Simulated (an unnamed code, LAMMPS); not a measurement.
# Amorphous Si (127 atoms): cost and accuracy of settings, part 2 of 3

Aim: see how far forces, energy and pressure of amorphous Si (127 atoms) move when the settings change, and what each change costs. A setting counts as converged where the r.m.s. difference of forces stays under 1 % of the r.m.s. force.

unnamed code; Kohn-Sham DFT, PBE, PAW (set soft_2), plane waves.

The cell: 127 Si. The quench rate of 10 K/ps is orders of magnitude faster than experiment. The starting topology of bonds comes from the classical model. Only the Γ point is sampled in the main run, in a cell whose shortest periodic width is 14 Å.

So far. Step 4 (Dispersion D3(BJ)+ATM): Forces differ from the reference by 36 meV/Å r.m.s., 7.1 % of their size; the pressure by -1.8 GPa. The program warns that the dispersion model switches parameters near this geometry, so part of the change in forces and pressure may be an artefact. Step 5 (Functional LDA): Forces differ from the reference by 34 meV/Å r.m.s., 6.8 % of their size; the pressure by -3.2 GPa.

### Step 6. Support functions low

The cell is solved in localised support functions.

This step: Kohn-Sham DFT, PBE, PAW (set soft_2), localised support functions (low) (unnamed code).

The input, input.yaml:

```yaml
crystal:
  lattice:
    - [13.7871, 0.0, 0.0]
    - [0.0, 13.7871, 0.0]
    - [0.0, 0.0, 13.7871]
  atoms:
    [... the 127 atom lines of step 3 ...]
kpoints:
  mp_grid: { grid: [1, 1, 1] }
hamiltonian:
  xc: pbe
scf:
  occupations: { method: fermi_dirac, width: 0.05 }
  eigensolver: { kind: { support_functions: { accuracy: low } } }
  max_iter: 150
output:
  forces: true
  stress: true
  populations: true
  dos:
    method: { smearing: { sigma: 0.15 } }
    de: 0.1
    projected: { site_lists: { Si: [Si] } }
  eigenvalues: true
```

Run with:

```sh
$ dft run input.yaml --threads 4 --pin off --max-ram 8192MiB --backend cpu --events-out ev --progress --plain --runs-dir out
```

Numbers of over 12 decimals in the logs are rounded to 6 here.

The log of the run:

```text
Warning: scf.eigensolver.kind.support_functions: disabling space-group detection — the functions' gradient is summed over unrotated k-points, so no spatial operation reduces the k-mesh or symmetrises the density; time reversal is kept, so that k and −k are solved as one point where they differ and the mesh holds both, and exact exchange and, on two spinor components, a DFT+U term hold to it where the run has them: [...]
settings of this run that can trade accuracy for cost: scf.eigensolver.kind.support_functions; scf.eigensolver.kind.support_functions.accuracy: low [...]
[...]
Crystal: 127 atoms, lattice volume = 2620.709 Å³
Basis set: ecut = 420 eV, 51219 PW (Γ), exchange–correlation on 192×192×192 points (8 copies of the dense FFT grid, shifted against one another)
Bands: 305, of which v1, the nominal top of the filled ones, is band 254 counted from 1 (253 counted from 0)
Symmetry: 1 space group operations
k-points: 1
[...]
SCF iter   1: F=—  HF=-80692.584822 eV  |F-HF|=—  |Δ(HF+E_count)|=         —  Δρ=3.63e-2  dr2=3.94e1  ethr=1.00e-1
[...]
SCF iter   8: F=—  HF=-80716.195327 eV  |F-HF|=—  |Δ(HF+E_count)|=   7.47e-3  Δρ=3.40e-5  dr2=1.06e-4  ethr=1.89e-7  κ⁻¹=2.7e-6(r=6)
SCF iter   9: F=-80716.200751 eV  HF=-80716.200755 eV  |F-HF|=3.65e-6  |Δ(HF+E_count)|=   5.43e-3  Δρ=1.34e-5  dr2=1.99e-5  ethr=2.09e-8
SCF 1 converged in 9 iterations: F = -80716.266610 eV  dr2 = 1.99e-5
[...]
output.dos: on the support functions the solved levels are converged up to 1.388 eV from the Fermi level, so that the curves end at 0.507 eV, below the run's highest bands: a larger scf.n_extra_bands or scf.max_iter (beside forces or a stress its default or more) can extend them
SCF converged after 9 iterations
Stability not checked: this state was not tested for a lower state beside it, because the mixer in use, unlike msr1, does not test its closes by its own steps (another_mixer; see scf.mixing.algorithm and scf.lower_state_search)
Free energy (F): -80716.266610 eV
[...]
Internal energy: -80716.085811 eV  (E = F + TS)
E sigma→0 (E₀):  -80716.176210 eV
Entropy (-TS):   -0.180799 eV (-1.424 meV/atom)
Fermi energy:    6.177705 eV
[...]
Σ components = -80716.266610   (vs F -80716.266610, Δ=0.00e0)
--- Forces (eV/Å), atoms counted from 1 ---
  atom   1  Si     0.34611652     0.59843676     0.00834972
  atom   2  Si     0.03473522    -0.43216073    -0.21717880
  atom   3  Si     1.39557445    -0.05052421    -0.13843024
  atom   4  Si     0.29447162    -0.03789508    -0.66538522
[...]
atom 127  Si     0.02045478    -0.17357926     0.49072885
  max |Σ_I F_I| component: 1.89e-3 eV/Å
--- Stress (GPa, compression-positive) ---
       -1.525139       0.805439       1.726368
        0.805444      -0.260204      -0.805308
        1.726373      -0.805315       0.035130
  P = ⅓ Tr σ = -0.5834 GPa (-5.834 kbar)
--- Band table (eV) ---
[...]
--- Löwdin populations: 127 sites ---
  site symbol       q [e]
     0     Si      3.9611
     1     Si      3.9160
     2     Si      3.9029
[...]
126     Si      3.9782
  spilling = 0.011193 (of n_electrons = 508.000000)
[...]
```

Run time: 81 s. Hardware: 4 threads of Arm Neoverse V1, shared host; peak memory 2.5 GiB.

The program notes that the band table was not solved further than the SCF left it and it switched symmetry off.

Keys that differ from the reference: support_functions.accuracy = "low" and scf.max_iter = 150.

Forces differ from the reference by 0.42 meV/Å r.m.s., 0.083 % of their size, well within a tolerance of 1 %; the energy by -0.37 meV/atom. It took 81 s and 9 cycles; the reference's time can't be set against it, since the two runs asked for unlike analyses.

### Step 7. Cutoff 500 eV

A higher cutoff tests whether the basis of the reference is converged. It goes from 420 to 500 eV.

This step: Kohn-Sham DFT, PBE, PAW (set soft_2), plane waves (unnamed code).

input.yaml, the sections that differ from step 6:

```yaml
scf:
  occupations: { method: fermi_dirac, width: 0.05 }
output:
  forces: true
  stress: true
  populations: true
  dos:
    method: { smearing: { sigma: 0.1 } }
    de: 0.1
    projected: { site_lists: { Si: [Si] } }
  eigenvalues: true
basis:
  ecutwfc: "500 eV"
# crystal, kpoints, hamiltonian: as in step 6
```

The log of the run:

```text
[...]
Crystal: 127 atoms, lattice volume = 2620.709 Å³
Basis set: ecut = 500 eV, 66539 PW (Γ), exchange–correlation on 216×216×216 points (8 copies of the dense FFT grid, shifted against one another)
Bands: 381, of which v1, the nominal top of the filled ones, is band 254 counted from 1 (253 counted from 0)
Symmetry: 1 space group operations
[...]
k-points: 1
[...]
SCF iter   1: F=—  HF=-80716.345946 eV  |F-HF|=—  |Δ(HF+E_count)|=         —  Δρ=3.16e-3  dr2=8.78e-1  ethr=1.77e-3  ⟨swp⟩=6.0  Hψ=1760  notcnv=0  defer=63
[...]
SCF iter   8: F=—  HF=-80716.239185 eV  |F-HF|=—  |Δ(HF+E_count)|=   1.07e-6  Δρ=1.76e-6  dr2=3.85e-7  ethr=5.94e-10  ⟨swp⟩=2.0  Hψ=421  notcnv=0  defer=88
SCF iter   9: F=-80716.239186 eV  HF=-80716.239186 eV  |F-HF|=9.75e-9  |Δ(HF+E_count)|=   1.55e-7  Δρ=6.59e-7  dr2=5.15e-8  ethr=1.97e-11  ⟨swp⟩=16.0  Hψ=2395  notcnv=0
SCF 1 converged in 9 iterations: F = -80716.239186 eV  dr2 = 5.15e-8
[...]
SCF converged after 9 iterations
Free energy (F): -80716.239186 eV
[...]
Internal energy: -80716.057697 eV  (E = F + TS)
E sigma→0 (E₀):  -80716.148441 eV
Entropy (-TS):   -0.181489 eV (-1.429 meV/atom)
Fermi energy:    6.176993 eV
[...]
Σ components = -80716.239186   (vs F -80716.239186, Δ=0.00e0)
--- Forces (eV/Å), atoms counted from 1 ---
  atom   1  Si     0.34535107     0.59718972     0.00816876
  atom   2  Si     0.03484784    -0.43180791    -0.21747839
  atom   3  Si     1.39559053    -0.05020877    -0.13850596
  atom   4  Si     0.29437016    -0.03848484    -0.66572991
[...]
atom 127  Si     0.02021792    -0.17289028     0.49180696
  max |Σ_I F_I| component: 1.17e-5 eV/Å
--- Stress (GPa, compression-positive) ---
       -1.541274       0.805085       1.725976
        0.805085      -0.275963      -0.804688
        1.725976      -0.804688       0.017869
  P = ⅓ Tr σ = -0.5998 GPa (-5.998 kbar)
--- Band table (eV) ---
[...]
--- Löwdin populations: 127 sites ---
  site symbol       q [e]
     0     Si      3.9612
     1     Si      3.9160
     2     Si      3.9029
[...]
126     Si      3.9782
  spilling = 0.011192 (of n_electrons = 508.000000)
```

Run time: 59 s. Hardware: 4 threads; peak memory 3.7 GiB.

Forces differ from the reference by 0.062 meV/Å r.m.s., 0.012 % of their size, well within a tolerance of 1 %; the energy by -0.15 meV/atom.

### Step 8. Cutoff 300 eV

The basis is cut, and this run measures the price in accuracy. It goes from 420 to 300 eV.

Edit input.yaml of step 7 so:

```diff
@@ -16,3 +16,3 @@
   stress: true
-  populations: true
+  populations: intrinsic
   dos:
@@ -23,2 +23,2 @@
 basis:
-  ecutwfc: "500 eV"
+  ecutwfc: "300 eV"
```

The log of the run:

```text
Warning: basis.ecutwfc = 300 eV is below the records' recommended 420 eV, and the density's cutoff is lower with it unless basis.ecutrho_ratio is high enough to keep the records' density cutoff: compare with a run at a higher cutoff
[...]
Crystal: 127 atoms, lattice volume = 2620.709 Å³
Basis set: ecut = 300 eV, 31103 PW (Γ), exchange–correlation on 160×160×160 points (8 copies of the dense FFT grid, shifted against one another)
Bands: 381, of which v1, the nominal top of the filled ones, is band 254 counted from 1 (253 counted from 0)
Symmetry: 1 space group operations
[...]
k-points: 1
[...]
SCF iter   1: F=—  HF=-80714.151723 eV  |F-HF|=—  |Δ(HF+E_count)|=         —  Δρ=3.28e-3  dr2=8.79e-1  ethr=1.77e-3  ⟨swp⟩=6.0  Hψ=1762  notcnv=0  defer=55
[...]
SCF iter  10: F=-80714.063072 eV  HF=-80714.063072 eV  |F-HF|=4.77e-9  |Δ(HF+E_count)|=   4.83e-9  Δρ=4.38e-7  dr2=8.20e-9  ethr=1.97e-11  ⟨swp⟩=3.0  Hψ=861  notcnv=0
SCF 1 converged in 10 iterations: F = -80714.063072 eV  dr2 = 8.20e-9
[...]
SCF converged after 10 iterations
Free energy (F): -80714.063072 eV
[...]
Internal energy: -80713.881681 eV  (E = F + TS)
E sigma→0 (E₀):  -80713.972377 eV
Entropy (-TS):   -0.181391 eV (-1.428 meV/atom)
Fermi energy:    6.182561 eV
[...]
--- Forces (eV/Å), atoms counted from 1 ---
  atom   1  Si     0.33943822     0.59082058     0.01160436
  atom   2  Si     0.03110267    -0.43561990    -0.21882621
  atom   3  Si     1.38891405    -0.05025530    -0.13807508
  atom   4  Si     0.29481820    -0.04054356    -0.66558216
  atom   5  Si    -0.78687695     0.48699558     0.60157513
  atom   6  Si    -0.28337078     0.71390507     1.27187822
  atom   7  Si     0.68336328    -0.54982799    -0.26069338
  atom   8  Si    -0.66829058    -1.00269351     0.21830815
  atom   9  Si    -0.61361532     0.91516300     0.15427851
  atom  10  Si    -0.28425913     0.93886006    -0.37356356
  atom  11  Si     0.34520632    -1.01398082    -0.29457819
  atom  12  Si    -1.16842449    -0.56719464    -0.00124191
  atom  13  Si    -0.50451913    -0.71453292     0.01163352
  atom  14  Si     0.16560005    -0.41621712    -0.27213151
[...]
atom 126  Si    -0.12561663    -0.74625684     0.24477053
  atom 127  Si     0.02064292    -0.17077421     0.48907362
  max |Σ_I F_I| component: 4.39e-5 eV/Å
--- Stress (GPa, compression-positive) ---
       -1.494749       0.804033       1.721356
        0.804033      -0.229832      -0.806687
        1.721356      -0.806687       0.062569
  P = ⅓ Tr σ = -0.5540 GPa (-5.540 kbar)
--- Band table (eV) ---
[...]
--- intrinsic populations: 127 sites ---
  site symbol       q [e]
     0     Si      4.0016
     1     Si      3.9605
     2     Si      3.9504
[...]
126     Si      4.0233
  spilling = 0.000000 (of n_electrons = 508.000000)
```

Wall time 30 s (4 threads); peak memory 1.9 GiB; 1.9 min of CPU time.

The program notes that the cutoff lies under the one recommended for these potentials.

Forces differ from the reference by 3.2 meV/Å r.m.s., 0.64 % of their size, within a tolerance of 1 %; the energy by +17 meV/atom and the pressure by +0.045 GPa. The setting is coarser than the default on purpose.

### Step 9. K-mesh 2×2×2

A denser mesh tests the sampling of the Brillouin zone.

input.yaml, the sections that differ from step 8:

```yaml
kpoints:
  mp_grid: { grid: [2, 2, 2] }
output:
  forces: true
  stress: true
  populations: true
  dos:
    method: { smearing: { sigma: 0.15 } }
    de: 0.1
    projected: { site_lists: { Si: [Si] } }
  eigenvalues: true
# crystal, hamiltonian, scf: as in step 8
# basis: removed
```

The log of the run:

```text
[...]
Crystal: 127 atoms, lattice volume = 2620.709 Å³
Basis set: ecut = 420 eV, 51219 PW (Γ), exchange–correlation on 192×192×192 points (8 copies of the dense FFT grid, shifted against one another)
Bands: 381, of which v1, the nominal top of the filled ones, is band 254 counted from 1 (253 counted from 0)
Symmetry: 1 space group operations
[...]
k-points: 8
[...]
SCF iter   1: F=—  HF=-80716.035413 eV  |F-HF|=—  |Δ(HF+E_count)|=         —  Δρ=2.92e-3  dr2=6.86e-1  ethr=1.77e-3  ⟨swp⟩=6.0  Hψ=12916  notcnv=0  defer=598
[...]
the mixing steps aren't corrected for partly filled atomic shells, since the memory limit or a GPU had no room for it. The iterations and, of several solutions, the one reached can differ
SCF iter   2: F=—  HF=-80715.988295 eV  |F-HF|=—  |Δ(HF+E_count)|=   4.71e-2  Δρ=1.72e-3  dr2=2.56e-1  ethr=1.35e-4  ⟨swp⟩=1.0  Hψ=3112  notcnv=0  defer=598
SCF iter   3: F=—  HF=-80715.961188 eV  |F-HF|=—  |Δ(HF+E_count)|=   2.71e-2  Δρ=3.37e-4  dr2=1.40e-2  ethr=5.03e-5  ⟨swp⟩=3.0  Hψ=4632  notcnv=0  defer=598
[...]
SCF iter   9: F=—  HF=-80715.962290 eV  |F-HF|=—  |Δ(HF+E_count)|=   2.19e-7  Δρ=1.15e-6  dr2=1.50e-7  ethr=2.56e-10  ⟨swp⟩=2.0  Hψ=3345  notcnv=0  defer=696
SCF iter  10: F=-80715.962290 eV  HF=-80715.962290 eV  |F-HF|=9.40e-9  |Δ(HF+E_count)|=   3.95e-8  Δρ=3.80e-7  dr2=2.19e-8  ethr=1.97e-11  ⟨swp⟩=44.5  Hψ=19186  notcnv=0
SCF 1 converged in 10 iterations: F = -80715.962290 eV  dr2 = 2.19e-8
[...]
SCF converged after 10 iterations
Free energy (F): -80715.962290 eV
[...]
Internal energy: -80715.776818 eV  (E = F + TS)
E sigma→0 (E₀):  -80715.869554 eV
Entropy (-TS):   -0.185473 eV (-1.460 meV/atom)
Fermi energy:    6.136522 eV
[...]
Σ components = -80715.962290   (vs F -80715.962290, Δ=0.00e0)
--- Forces (eV/Å), atoms counted from 1 ---
  atom   1  Si     0.36803896     0.58015090    -0.02203964
  atom   2  Si     0.02676326    -0.38290102    -0.21082163
  atom   3  Si     1.40685110    -0.10894526    -0.08490599
  atom   4  Si     0.20749251     0.03721485    -0.64284859
[...]
atom 127  Si    -0.07443077    -0.01786405     0.58861145
  max |Σ_I F_I| component: 1.88e-5 eV/Å
--- Stress (GPa, compression-positive) ---
       -1.554895       0.845961       1.729337
        0.845961      -0.148152      -0.766977
        1.729337      -0.766977       0.275544
  P = ⅓ Tr σ = -0.4758 GPa (-4.758 kbar)
--- Band table (eV; the first three rows and the last of 8) ---
[...]
--- Löwdin populations: 127 sites ---
  site symbol       q [e]
     0     Si      3.9633
     1     Si      3.9131
     2     Si      3.8991
[...]
126     Si      3.9698
  spilling = 0.011153 (of n_electrons = 508.000000)
```

Wall time 12 min (4 threads); peak memory 7.4 GiB.

The program notes that it cut back its work space to fit the memory limit.

Forces differ from the reference by 58 meV/Å r.m.s., 11 % of their size, far over a tolerance of 1 %; the energy by +2.0 meV/atom and the pressure by +0.12 GPa. It took 12 min and 10 cycles; the reference's time can't be set against it, since the two runs asked for unlike analyses. This is the tighter run, so the reference isn't converged in this setting (nor is this run shown to be).

### Step 10. Support functions medium

With localised support functions most steps grow linearly with size, though the diagonalisation grows faster unless the density matrix is cut; this run measures error and cost at this size.

This step: Kohn-Sham DFT, PBE, PAW (set soft_2), localised support functions (medium) (unnamed code).

input.yaml, the sections that differ from step 9:

```yaml
kpoints:
  mp_grid: { grid: [1, 1, 1] }
scf:
  occupations: { method: fermi_dirac, width: 0.05 }
  eigensolver: { kind: { support_functions: { accuracy: medium } } }
  max_iter: 150
output:
  forces: true
  stress: true
  populations: true
  dos:
    method: { smearing: { sigma: 0.08 } }
    de: 0.1
    projected: { site_lists: { Si: [Si] } }
  eigenvalues: true
# crystal, hamiltonian: as in step 9
```

The log of the run:

```text
[...]
Crystal: 127 atoms, lattice volume = 2620.709 Å³
Basis set: ecut = 420 eV, 51219 PW (Γ), exchange–correlation on 192×192×192 points (8 copies of the dense FFT grid, shifted against one another)
Bands: 305, of which v1, the nominal top of the filled ones, is band 254 counted from 1 (253 counted from 0)
Symmetry: 1 space group operations
k-points: 1
[...]
SCF iter   1: F=—  HF=-80692.584822 eV  |F-HF|=—  |Δ(HF+E_count)|=         —  Δρ=3.63e-2  dr2=3.94e1  ethr=1.00e-1
[...]
SCF iter  10: F=—  HF=-80716.209126 eV  |F-HF|=—  |Δ(HF+E_count)|=   8.37e-3  Δρ=8.25e-6  dr2=4.29e-6  ethr=3.92e-9  κ⁻¹=7.0e-7(r=7)
SCF iter  11: F=-80716.212268 eV  HF=-80716.212269 eV  |F-HF|=2.45e-7  |Δ(HF+E_count)|=   3.14e-3  Δρ=4.67e-6  dr2=9.41e-7  ethr=8.45e-10
SCF 1 converged in 11 iterations: F = -80716.266623 eV  dr2 = 9.41e-7
[...]
SCF converged after 11 iterations
[...]
Free energy (F): -80716.266623 eV
[...]
Internal energy: -80716.085734 eV  (E = F + TS)
E sigma→0 (E₀):  -80716.176178 eV
Entropy (-TS):   -0.180888 eV (-1.424 meV/atom)
Fermi energy:    6.177544 eV
[...]
Σ components = -80716.266623   (vs F -80716.266623, Δ=0.00e0)
--- Forces (eV/Å), atoms counted from 1 ---
  atom   1  Si     0.34588737     0.59814754     0.00839470
  atom   2  Si     0.03475418    -0.43228465    -0.21733678
  atom   3  Si     1.39557679    -0.05048761    -0.13841841
  atom   4  Si     0.29445996    -0.03816503    -0.66542652
[...]
atom 127  Si     0.02048185    -0.17360363     0.49074323
  max |Σ_I F_I| component: 1.24e-3 eV/Å
--- Stress (GPa, compression-positive) ---
       -1.526533       0.805379       1.726295
        0.805384      -0.261432      -0.805078
        1.726300      -0.805085       0.033580
  P = ⅓ Tr σ = -0.5848 GPa (-5.848 kbar)
--- Band table (eV) ---
[...]
--- Löwdin populations: 127 sites ---
  site symbol       q [e]
     0     Si      3.9611
     1     Si      3.9160
     2     Si      3.9029
[...]
126     Si      3.9782
  spilling = 0.011193 (of n_electrons = 508.000000)
[...]
```

It took 96 s on 4 threads; peak memory 2.5 GiB.

Keys that differ from the reference: support_functions.accuracy = "medium" and scf.max_iter = 150.

Forces differ from the reference by 0.39 meV/Å r.m.s., 0.077 % of their size, well within a tolerance of 1 %; the energy by -0.37 meV/atom. It took 96 s and 11 cycles; the reference's time can't be set against it, since the two runs asked for unlike analyses.

### Step 11. Norm-conserving potentials (490 eV)

The potentials are swapped, which tests an error that a higher cutoff doesn't remove. Both sets freeze the same number of core electrons. Besides, the cutoff goes from 420 to 490 eV.

This step: Kohn-Sham DFT, PBE, norm-conserving pseudopotentials, plane waves (unnamed code).

input.yaml, the sections that differ from step 10:

```yaml
hamiltonian:
  xc: pbe
  pseudopotentials: { kind: nc }
scf:
  occupations: { method: fermi_dirac, width: 0.05 }
output:
  forces: true
  stress: true
  populations: intrinsic
  dos:
    method: { smearing: { sigma: 0.08 } }
    de: 0.1
    projected: { site_lists: { Si: [Si] } }
  eigenvalues: true
# crystal, kpoints: as in step 10
```

The log of the run:

```text
[...]
Crystal: 127 atoms, lattice volume = 2620.709 Å³
Basis set: ecut = 489.804952 eV, 64373 PW (Γ), exchange–correlation on 200×200×200 points (8 copies of the dense FFT grid, shifted against one another)
Bands: 381, of which v1, the nominal top of the filled ones, is band 254 counted from 1 (253 counted from 0)
Symmetry: 1 space group operations
[...]
k-points: 1
[...]
SCF iter   1: F=—  HF=-14600.724184 eV  |F-HF|=—  |Δ(HF+E_count)|=         —  Δρ=4.22e-2  dr2=5.27e1  ethr=3.10e-3  ⟨swp⟩=7.0  Hψ=1967  notcnv=0  defer=38
[...]
SCF iter  11: F=—  HF=-14588.712208 eV  |F-HF|=—  |Δ(HF+E_count)|=   5.13e-7  Δρ=1.37e-6  dr2=2.39e-7  ethr=4.38e-10  ⟨swp⟩=3.0  Hψ=645  notcnv=0  defer=88
SCF iter  12: F=-14588.712208 eV  HF=-14588.712208 eV  |F-HF|=1.56e-8  |Δ(HF+E_count)|=   5.16e-8  Δρ=5.47e-7  dr2=4.33e-8  ethr=1.97e-11  ⟨swp⟩=17.0  Hψ=2588  notcnv=0
SCF 1 converged in 12 iterations: F = -14588.712208 eV  dr2 = 4.33e-8
SCF converged after 12 iterations
Free energy (F): -14588.712208 eV
[...]
Internal energy: -14588.530351 eV  (E = F + TS)
E sigma→0 (E₀):  -14588.621280 eV
Entropy (-TS):   -0.181858 eV (-1.432 meV/atom)
Fermi energy:    6.178968 eV
[...]
Σ components = -14588.712208   (vs F -14588.712208, Δ=0.00e0)
--- Forces (eV/Å), atoms counted from 1 ---
  atom   1  Si     0.34350740     0.59894239     0.00400162
  atom   2  Si     0.03904924    -0.42582432    -0.21758337
  atom   3  Si     1.39894395    -0.04218861    -0.13709814
  atom   4  Si     0.29523557    -0.03940450    -0.67008698
[...]
atom 127  Si     0.01399389    -0.17364978     0.49339196
  max |Σ_I F_I| component: 2.85e-5 eV/Å
--- Stress (GPa, compression-positive) ---
       -1.549187       0.811434       1.733891
        0.811434      -0.281003      -0.807874
        1.733891      -0.807874       0.016228
  P = ⅓ Tr σ = -0.6047 GPa (-6.047 kbar)
--- Band table (eV) ---
[...]
--- intrinsic populations: 127 sites ---
  site symbol       q [e]
     0     Si      4.0015
     1     Si      3.9615
     2     Si      3.9491
[...]
126     Si      4.0245
  spilling = -0.000000 (of n_electrons = 508.000000)
```

Run time: 54 s. Hardware: 4 threads; peak memory 3.2 GiB; 3.5 min of CPU time.

Forces differ from the reference by 3.0 meV/Å r.m.s., 0.58 % of their size.

(Continued in part 3 of 3.)

[Logs are printed without paths, hosts, clocks, repeated set-up lines and the standing remarks that a program may print on its own settings, such as how far it seeks lower states.]

[Hosts, paths, dates, database ids (printed as entryN), source tags and the programs' standing remarks are cut or masked in the printed files.]
